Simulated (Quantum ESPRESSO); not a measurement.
# Strain and the band edges of MgHgSe2 (invented, CuAu-ordered zincblende type)

Wanted: volume and shear deformation potentials of MgHgSe2 (invented, CuAu-ordered zincblende type), with elastic constants from the same runs. The cell was relaxed beforehand at this level; its volume lies 11.9 % over that of the starting entry.

Main program and level: Quantum ESPRESSO 7.5; DFT PBE, scalar-relativistic, plane waves, GBRV ultrasoft pseudopotentials.

## (1) The starting structure

Symmetry: P-4m2, No. 115, tetragonal system. The conventional cell has a = 4.361 Å, b = 4.361 Å, c = 6.046 Å, α = 90.00°, β = 90.00°, γ = 90.00°. Nearest to Mg lie 4 Se at 2.60 Å. Nearest to Hg lie 4 Se at 2.71 Å. Nearest to Se lie 2 Mg at 2.60 Å and 2 Hg at 2.71 Å. Farther neighbours and most contacts between anions are not listed.

As a file:

```cif
data_structure
_symmetry_space_group_name_H-M 'P 1'
_symmetry_Int_Tables_number 1
_cell_length_a 4.3608
_cell_length_b 4.3608
_cell_length_c 6.0463
_cell_angle_alpha 90.000
_cell_angle_beta 90.000
_cell_angle_gamma 90.000
_cell_volume 114.98
loop_
_atom_site_label
_atom_site_type_symbol
_atom_site_fract_x
_atom_site_fract_y
_atom_site_fract_z
_atom_site_occupancy
Mg1 Mg 0.00000 0.00000 0.00000 1
Hg2 Hg 0.50000 0.50000 0.50000 1
Se3 Se 0.00000 0.50000 0.23472 1
Se4 Se 0.50000 0.00000 0.76528 1
```

## (2) Ground state

The self-consistent density of the unstrained cell, on which its band runs build.

scf.in reads:

```
&CONTROL
  calculation = 'scf'
  prefix      = 'x'
  outdir      = './tmp'
  pseudo_dir  = './pseudo'
  tprnfor     = .true.
  tstress     = .true.
/
&SYSTEM
  ibrav       = 0
  nat         = 4
  ntyp        = 3
  ecutwfc     = 45.0
  ecutrho     = 270.0
  occupations = 'fixed'
  nbnd        = 19
/
&ELECTRONS
  conv_thr         = 1.0d-12
  mixing_beta      = 0.7
  electron_maxstep = 100
/
ATOMIC_SPECIES
 Mg     24.3050  Mg.upf
 Hg    200.5920  Hg.upf
 Se     78.9710  Se.upf
CELL_PARAMETERS angstrom
     4.360780812    0.000000000    0.000000000
     0.000000000    4.360780812    0.000000000
     0.000000000    0.000000000    6.046310794
ATOMIC_POSITIONS crystal
 Mg     0.000000000   0.000000000   0.000000000
 Hg     0.500000000   0.500000000   0.500000000
 Se     0.000000000   0.500000000   0.234718201
 Se     0.500000000   0.000000000   0.765281799
K_POINTS automatic
 6 6 4 0 0 0
```

Started as:

```
$ OMP_NUM_THREADS=1 mpirun -n 4 pw.x -nk 4 -in scf.in > scf.out
```

The program printed:

```text
Program PWSCF v.7.5

     This program is part of the open-source Quantum ESPRESSO suite
     for quantum simulation of materials; please cite
         "P. Giannozzi et al., J. Phys.:Condens. Matter 21 395502 (2009);
         "P. Giannozzi et al., J. Phys.:Condens. Matter 29 465901 (2017);
         "P. Giannozzi et al., J. Chem. Phys. 152 154105 (2020);
     in publications or presentations arising from this work. More details at

     Message from routine setup:
[...]
Total force =     0.000008     Total SCF correction =     0.000000

     Computing stress (Cartesian axis) and pressure

          total   stress  (Ry/bohr**3)                   (kbar)     P=       -0.07
  -0.00000046  -0.00000000   0.00000000           -0.07       -0.00        0.00
  -0.00000000  -0.00000046   0.00000000           -0.00       -0.07        0.00
   0.00000000   0.00000000  -0.00000045            0.00        0.00       -0.07

     Writing all to output data dir ./tmp/x.save/ :
     XML data file, charge density, pseudopotentials, collected wavefunctions

   JOB DONE.
[key lines of the parts left out:]
!    total energy              =    -320.51610608 Ry
convergence has been achieved in  11 iterations
```

The job ended after 22 s (4 MPI ranks of Intel Xeon Platinum 8488C (Sapphire Rapids), shared host; peak memory 0.14 GiB; 86 s of CPU time).

Numbers from this step:

* free energy: -4360.8438 eV
* energy per atom: -1090.2109 eV
* volume per atom: 28.74 Å³
* pressure: -0.007000 GPa
* gap on the ground-state mesh: 0.5294 eV

At this level the gap is 0.53 eV on the k-mesh of the self-consistent run, which can miss the band edges.

## (3) Effective masses

The curvature is taken from levels at small steps around each extremum, in 13 directions and at two step lengths.

bands.in reads:

```
&CONTROL
  verbosity = 'high'
  calculation = 'bands'
  prefix      = 'x'
  outdir      = './tmp'
  pseudo_dir  = './pseudo'
/
&SYSTEM
  nbnd = 27
  ibrav       = 0
  nat         = 4
  ntyp        = 3
  ecutwfc     = 45.0
  ecutrho     = 270.0
  occupations = 'fixed'
/
&ELECTRONS
  diago_full_acc = .true.
  diago_thr_init = 1.0d-9
  conv_thr         = 1.0d-12
  mixing_beta      = 0.7
  electron_maxstep = 100
/
ATOMIC_SPECIES
 Mg     24.3050  Mg.upf
 Hg    200.5920  Hg.upf
 Se     78.9710  Se.upf
CELL_PARAMETERS angstrom
     4.360780812    0.000000000    0.000000000
     0.000000000    4.360780812    0.000000000
     0.000000000    0.000000000    6.046310794
ATOMIC_POSITIONS crystal
 Mg     0.000000000   0.000000000   0.000000000
 Hg     0.500000000   0.500000000   0.500000000
 Se     0.000000000   0.500000000   0.234718201
 Se     0.500000000   0.000000000   0.765281799
K_POINTS crystal
 212
   0.000000000  0.000000000  0.000000000 1
   0.005552319  0.000000000  0.000000000 1
   0.000000000  0.005552319  0.000000000 1
   0.000000000  0.000000000  0.007698402 1
   0.003926082  0.003926082  0.000000000 1
   0.003926082 -0.003926082  0.000000000 1
   0.003926082  0.000000000  0.005443592 1
   0.003926082  0.000000000 -0.005443592 1
      [... 204 more points cut here ...]
```

Started as:

```
$ OMP_NUM_THREADS=1 mpirun -n 4 pw.x -nk 4 -in bands.in > bands.out
```

The program printed:

```text
[banner, memory and clock lines left out]
Program PWSCF v.7.5

     Atomic positions and unit cell read from directory:
     ./tmp/x.save/

     Message from routine setup:
     using ibrav=0 with symmetry is DISCOURAGED, use correct ibrav instead

     G-vector sticks info

     bravais-lattice index     =            0
     lattice parameter (alat)  =       8.2407  a.u.
     unit-cell volume          =     775.9176 (a.u.)^3
     number of atoms/cell      =            4
     number of atomic types    =            3
     number of electrons       =        34.00
[...]
14.1646  14.2263  14.2943

          k = 0.0000 0.0056 0.0000 (  3945 PWs)   bands (ev):

[...]
14.1646  14.2263  14.2943

          k = 0.0000 0.0000 0.0056 (  3945 PWs)   bands (ev):

[...]
14.1690  14.2262  14.2940

     [... levels at further points cut ...]
          k = 0.0321-0.5321-0.3927 (  3957 PWs)   bands (ev):

[...]
-1.5709  -1.4958  -1.4589  -0.4187   0.5684   3.0832   3.3507   3.6235
     3.7666   5.7503   7.7106  10.2586  10.3981  10.8402  11.0651  11.4987
    11.7984  13.9109  14.6424

     XML data file, pseudopotentials, collected wavefunctions
```

Wall time 91 s (4 MPI ranks); peak memory 0.11 GiB; 6 min of CPU time.

Numbers from this step:

| Item | Value |
| --- | --- |
| gap | 0.5294 eV |
| least direct gap at the extrema | 0.5294 eV |

Principal masses from central differences at 0.008 and 0.03 1/Å; none where several bands meet, where no mass tensor could be fitted or where the gap at the point is too small for a parabola; 0.04 and 0.08 1/Å away from Γ, extrapolated to zero step, since the plane-wave count jumps with k. Band extrema:

| band | point | k1 | k2 | k3 | valleys in the zone | degeneracy | E - E_VBM (eV) | direct gap there (eV) | m1 (m_e) | m2 (m_e) | m3 (m_e) | DOS mass of one valley (m_e) | conductivity mass (m_e) | non-parabolicity (1/eV) |
| --- | --- | --- | --- | --- | --- | --- | --- | --- | --- | --- | --- | --- | --- | --- |
| conduction | Γ | 0 | 0 | 0 | 1 | 1 | 0.5294 | 0.5294 | 0.0635 | 0.0635 | 0.0935 | 0.0722 | 0.0711 | 1.6 |
| conduction | R | 0 | -0.5 | 0.5 | 2 | 1 | 1.498 | 1.873 | 0.157 | 0.224 | 0.491 | 0.259 | 0.233 | - |
| valence | Γ | 0 | 0 | 0 | 1 | 2 | 0 | 0.5294 | - | - | - | - | - | - |
| valence | R | 0 | -0.5 | 0.5 | 2 | 1 | -0.3747 | 1.873 | 1.18 | 3.94 | 4 | 2.65 | 2.22 | - |

The refined gap is 0.529 eV, within a few meV of the value on the ground-state mesh. Spin–orbit coupling is left out, and with these heavy atoms it can move the edges and change the masses.

## (4) Ground state of the strained cell: uniform, +1 %

Uniform scaling of the cell gives the volume potentials and the stiffness against it.

The cell differs from the one that the last finished run ended in (a 4.361 → 4.404 Å, b 4.361 → 4.404 Å, c 6.046 → 6.107 Å).

relax.in reads:

```
&CONTROL
  calculation   = 'relax'
  prefix        = 'x'
  outdir        = './tmp'
  pseudo_dir    = './pseudo'
  tprnfor       = .true.
  tstress       = .true.
  forc_conv_thr = 1.5d-04
  etot_conv_thr = 1.0d-06
  nstep         = 40
/
&SYSTEM
  ibrav       = 0
  nat         = 4
  ntyp        = 3
  ecutwfc     = 45.0
  ecutrho     = 270.0
  occupations = 'fixed'
  nbnd        = 19
/
&ELECTRONS
  conv_thr         = 1.0d-10
  mixing_beta      = 0.7
  electron_maxstep = 100
/
&IONS
/
ATOMIC_SPECIES
 Mg     24.3050  Mg.upf
 Hg    200.5920  Hg.upf
 Se     78.9710  Se.upf
CELL_PARAMETERS angstrom
     4.404388620    0.000000000    0.000000000
     0.000000000    4.404388620    0.000000000
     0.000000000    0.000000000    6.106773902
ATOMIC_POSITIONS crystal
 Mg     0.000000000   0.000000000   0.000000000
 Hg     0.500000000   0.500000000   0.500000000
 Se     0.000000000   0.500000000   0.234718201
 Se     0.500000000   0.000000000   0.765281799
K_POINTS automatic
 6 6 4 0 0 0
```

Started as:

```
$ OMP_NUM_THREADS=1 mpirun -n 4 pw.x -nk 4 -in relax.in > relax.out
```

The program printed:

```text
[banner, memory and clock lines left out]
Program PWSCF v.7.5

     Message from routine setup:
     using ibrav=0 with symmetry is DISCOURAGED, use correct ibrav instead

     G-vector sticks info

     bravais-lattice index     =            0
     lattice parameter (alat)  =       8.3231  a.u.
     unit-cell volume          =     799.4286 (a.u.)^3
     number of atoms/cell      =            4
     number of atomic types    =            3
     number of electrons       =        34.00
[...]
bfgs converged in   5 scf cycles and   4 bfgs steps
     (criteria: energy <  1.0E-06 Ry, force <  1.5E-04 Ry/Bohr)

     End of BFGS Geometry Optimization

     Final energy             =    -320.5151320010 Ry

     File ./tmp/x.bfgs deleted, as requested
Begin final coordinates

ATOMIC_POSITIONS (crystal)
[...]
Se               0.0000000000        0.5000000000        0.2351129969
Se               0.5000000000        0.0000000000        0.7648870031
End final coordinates

     XML data file, charge density, pseudopotentials, collected wavefunctions
[key lines of the parts left out:]
!    total energy              =    -320.51513200 Ry
convergence has been achieved in   7 iterations
```

Elapsed: 62 s, on 4 MPI ranks; peak memory 0.15 GiB.

No atom moved by 0.005 Å in the relaxation.

## (5) Strained cell: uniform, +1 %

The levels at the band extrema in this cell.

bands.in reads:

```
&CONTROL
  verbosity = 'high'
  calculation   = 'bands'
  prefix        = 'x'
  outdir        = './tmp'
  pseudo_dir    = './pseudo'
/
&SYSTEM
  nbnd = 25
  ibrav       = 0
  nat         = 4
  ntyp        = 3
  ecutwfc     = 45.0
  ecutrho     = 270.0
  occupations = 'fixed'
/
&ELECTRONS
  diago_full_acc = .true.
  diago_thr_init = 1.0d-9
  conv_thr         = 1.0d-10
  mixing_beta      = 0.7
  electron_maxstep = 100
/
ATOMIC_SPECIES
 Mg     24.3050  Mg.upf
 Hg    200.5920  Hg.upf
 Se     78.9710  Se.upf
CELL_PARAMETERS angstrom
     4.404388620    0.000000000    0.000000000
     0.000000000    4.404388620    0.000000000
     0.000000000    0.000000000    6.106773902
ATOMIC_POSITIONS crystal
 Mg     0.000000000   0.000000000   0.000000000
 Hg     0.500000000   0.500000000   0.500000000
 Se     0.000000000   0.500000000   0.235112997
 Se     0.500000000   0.000000000   0.764887003
K_POINTS crystal
 2
   0.000000000  0.000000000  0.000000000 1
   0.000000000  0.000000000  0.000000000 1
```

Started as:

```
$ OMP_NUM_THREADS=1 mpirun -n 4 pw.x -nk 4 -in bands.in > bands.out
```

The program printed:

```text
[banner, memory and clock lines left out]
Program PWSCF v.7.5

     Atomic positions and unit cell read from directory:
     ./tmp/x.save/

     Message from routine setup:
     using ibrav=0 with symmetry is DISCOURAGED, use correct ibrav instead

     Message from routine divide_et_impera:
     suboptimal parallelization: some nodes have no k-points

     G-vector sticks info

     bravais-lattice index     =            0
     lattice parameter (alat)  =       8.3231  a.u.
     unit-cell volume          =     799.4286 (a.u.)^3
     number of atoms/cell      =            4
[...]
End of band structure calculation

          k = 0.0000 0.0000 0.0000 (  4097 PWs)   bands (ev):

   -71.2582 -38.0332 -38.0223 -38.0223  -8.3192  -7.7337  -2.1395  -2.1395
    -1.9528  -1.9230  -1.7081   0.0194   2.1757   2.1757   3.6805   3.8434
     3.8434   4.3097   7.3622   7.6467  10.0506  10.0506  10.0709  12.7084
    13.7605

          k = 0.0000 0.0000 0.0000 (  4097 PWs)   bands (ev):

   -71.2582 -38.0332 -38.0223 -38.0223  -8.3192  -7.7337  -2.1395  -2.1395
    -1.9528  -1.9230  -1.7081   0.0194   2.1757   2.1757   3.6805   3.8434
     3.8434   4.3097   7.3622   7.6467  10.0506  10.0506  10.0709  12.7084
    13.7605

     XML data file, pseudopotentials, collected wavefunctions
```

Wall time 4.1 s (4 MPI ranks); peak memory 0.15 GiB; 15 s of CPU time.

From the highest filled level of the list; bands 1 to 17 are filled. Levels at the listed points:

| k1 | k2 | k3 | band 15 (eV) | band 16 (eV) | band 17 (eV) | band 18 (eV) | band 19 (eV) | band 20 (eV) |
| --- | --- | --- | --- | --- | --- | --- | --- | --- |
| 0 | 0 | 0 | -0.1629 | 0 | 0 | 0.4663 | 3.519 | 3.803 |
| 0 | 0 | 0 | -0.1629 | 0 | 0 | 0.4663 | 3.519 | 3.803 |

## (6) Ground state of the strained cell: uniform, -1 %

The same strain reversed: the difference of the two runs gives the linear term.

The cell differs from the one that the last finished run ended in (a 4.404 → 4.317 Å, b 4.404 → 4.317 Å, c 6.107 → 5.986 Å).

relax.in: that of step 4 with these lines changed.

```diff
@@ -32,5 +32,5 @@
 CELL_PARAMETERS angstrom
-     4.404388620    0.000000000    0.000000000
-     0.000000000    4.404388620    0.000000000
-     0.000000000    0.000000000    6.106773902
+     4.317173004    0.000000000    0.000000000
+     0.000000000    4.317173004    0.000000000
+     0.000000000    0.000000000    5.985847686
 ATOMIC_POSITIONS crystal
```

Started as:

```
$ OMP_NUM_THREADS=1 mpirun -n 4 pw.x -nk 4 -in relax.in > relax.out
```

The program printed:

```text
[banner, memory and clock lines left out]
Program PWSCF v.7.5

     Message from routine setup:
     using ibrav=0 with symmetry is DISCOURAGED, use correct ibrav instead

     G-vector sticks info

     bravais-lattice index     =            0
     lattice parameter (alat)  =       8.1583  a.u.
     unit-cell volume          =     752.8720 (a.u.)^3
     number of atoms/cell      =            4
     number of atomic types    =            3
     number of electrons       =        34.00
[...]
bfgs converged in   5 scf cycles and   4 bfgs steps
     (criteria: energy <  1.0E-06 Ry, force <  1.5E-04 Ry/Bohr)

     End of BFGS Geometry Optimization

     Final energy             =    -320.5150122398 Ry

     File ./tmp/x.bfgs deleted, as requested
Begin final coordinates

ATOMIC_POSITIONS (crystal)
[...]
Se               0.0000000000        0.5000000000        0.2341754935
Se               0.5000000000        0.0000000000        0.7658245065
End final coordinates

     XML data file, charge density, pseudopotentials, collected wavefunctions
[key lines of the parts left out:]
!    total energy              =    -320.51501224 Ry
convergence has been achieved in   7 iterations
```

The job ended after 61 s (4 MPI ranks; peak memory 0.15 GiB).

No atom moved by 0.005 Å in the relaxation.

## (7) Strained cell: uniform, -1 %

bands.in: that of step 5 with these lines changed.

```diff
@@ -28,5 +28,5 @@
 CELL_PARAMETERS angstrom
-     4.404388620    0.000000000    0.000000000
-     0.000000000    4.404388620    0.000000000
-     0.000000000    0.000000000    6.106773902
+     4.317173004    0.000000000    0.000000000
+     0.000000000    4.317173004    0.000000000
+     0.000000000    0.000000000    5.985847686
 ATOMIC_POSITIONS crystal
@@ -34,4 +34,4 @@
  Hg     0.500000000   0.500000000   0.500000000
- Se     0.000000000   0.500000000   0.235112997
- Se     0.500000000   0.000000000   0.764887003
+ Se     0.000000000   0.500000000   0.234175494
+ Se     0.500000000   0.000000000   0.765824506
 K_POINTS crystal
```

Started as:

```
$ OMP_NUM_THREADS=1 mpirun -n 4 pw.x -nk 4 -in bands.in > bands.out
```

The program printed:

```text
[banner, memory and clock lines left out]
Program PWSCF v.7.5

     Atomic positions and unit cell read from directory:
     ./tmp/x.save/

     Message from routine setup:
     using ibrav=0 with symmetry is DISCOURAGED, use correct ibrav instead

     Message from routine divide_et_impera:
     suboptimal parallelization: some nodes have no k-points

     G-vector sticks info

     bravais-lattice index     =            0
     lattice parameter (alat)  =       8.1583  a.u.
     unit-cell volume          =     752.8720 (a.u.)^3
     number of atoms/cell      =            4
[...]
End of band structure calculation

          k = 0.0000 0.0000 0.0000 (  3809 PWs)   bands (ev):

   -70.5228 -37.3008 -37.2902 -37.2902  -7.9670  -7.2868  -1.7171  -1.7171
    -1.5227  -1.4664  -1.2191   0.4363   2.6352   2.6352   4.2640   4.4794
     4.4794   5.0736   7.9563   8.3530  10.7264  10.7264  10.7559  13.6364
    14.5339

          k = 0.0000 0.0000 0.0000 (  3809 PWs)   bands (ev):

   -70.5228 -37.3008 -37.2902 -37.2902  -7.9670  -7.2868  -1.7171  -1.7171
    -1.5227  -1.4664  -1.2191   0.4363   2.6352   2.6352   4.2640   4.4794
     4.4794   5.0736   7.9563   8.3530  10.7264  10.7264  10.7559  13.6364
    14.5339

     XML data file, pseudopotentials, collected wavefunctions
```

It took 3.8 s on 4 MPI ranks; peak memory 0.15 GiB; 14 s of CPU time.

From the highest filled level of the list; bands 1 to 17 are filled. Levels at the listed points:

| k1 | k2 | k3 | band 15 (eV) | band 16 (eV) | band 17 (eV) | band 18 (eV) | band 19 (eV) | band 20 (eV) |
| --- | --- | --- | --- | --- | --- | --- | --- | --- |
| 0 | 0 | 0 | -0.2155 | 0 | 0 | 0.5941 | 3.477 | 3.873 |
| 0 | 0 | 0 | -0.2155 | 0 | 0 | 0.5941 | 3.477 | 3.873 |

## (8) Ground state of the strained cell: along x, +1 %

A stretch along x gives the potentials and stresses for that axis.

The cell differs from the one that the last finished run ended in (a 4.317 → 4.404 Å, b 4.317 → 4.361 Å, c 5.986 → 6.046 Å).

relax.in: that of step 6 with these lines changed.

```diff
@@ -32,5 +32,5 @@
 CELL_PARAMETERS angstrom
-     4.317173004    0.000000000    0.000000000
-     0.000000000    4.317173004    0.000000000
-     0.000000000    0.000000000    5.985847686
+     4.404388620    0.000000000    0.000000000
+     0.000000000    4.360780812    0.000000000
+     0.000000000    0.000000000    6.046310794
 ATOMIC_POSITIONS crystal
```

Started as:

```
$ OMP_NUM_THREADS=1 mpirun -n 4 pw.x -nk 4 -in relax.in > relax.out
```

The program printed:

```text
[banner, memory and clock lines left out]
Program PWSCF v.7.5

     Message from routine setup:
     using ibrav=0 with symmetry is DISCOURAGED, use correct ibrav instead

     G-vector sticks info

     bravais-lattice index     =            0
     lattice parameter (alat)  =       8.3231  a.u.
     unit-cell volume          =     783.6767 (a.u.)^3
     number of atoms/cell      =            4
     number of atomic types    =            3
     number of electrons       =        34.00
[...]
bfgs converged in   6 scf cycles and   5 bfgs steps
     (criteria: energy <  1.0E-06 Ry, force <  1.5E-04 Ry/Bohr)

     End of BFGS Geometry Optimization

     Final energy             =    -320.5159320599 Ry

     File ./tmp/x.bfgs deleted, as requested
Begin final coordinates

ATOMIC_POSITIONS (crystal)
[...]
Se               0.0000000000        0.5000000000        0.2357947883
Se               0.5000000000        0.0000000000        0.7662459700
End final coordinates

     XML data file, charge density, pseudopotentials, collected wavefunctions
[key lines of the parts left out:]
!    total energy              =    -320.51593206 Ry
convergence has been achieved in   7 iterations
```

The job ended after 94 s (4 MPI ranks; peak memory 0.15 GiB).

The steps of the relaxation:

| step | energy less that of the first step (eV) | largest force (eV/Å) |
| --- | --- | --- |
| 1 | 0.0000 | 0.0448 |
| 2 | -0.0001 | 0.0384 |
| 3 | -0.0003 | 0.0314 |
| 4 | -0.0004 | 0.0214 |
| 5 | -0.0005 | 0.0078 |
| 6 | -0.0005 | 0.0029 |

The relaxed structure:

```xyz
4
Lattice="4.4044 0.0000 0.0000 0.0000 4.3608 0.0000 0.0000 0.0000 6.0463" Properties=species:S:1:pos:R:3 pbc="T T T"
Mg    0.0000    0.0000   -0.0060
Hg    2.2022    2.1804    3.0168
Se    0.0000    2.1804    1.4257
Se    2.2022    0.0000    4.6330
```

From the first step to the last the energy fell by 0.001 eV, and the largest move was 0.007 Å (Se3).

(Continued in part 2 of 2.)

[Launcher and loader lines and one remark on files are left out of these logs.]

[Logs are printed without paths, hosts, clocks, repeated set-up lines and the standing remarks that a program may print on its own settings, such as how far it seeks lower states.]

[Hosts, paths, dates, database ids (printed as entryN), source tags and the programs' standing remarks are cut or masked in the printed files.]
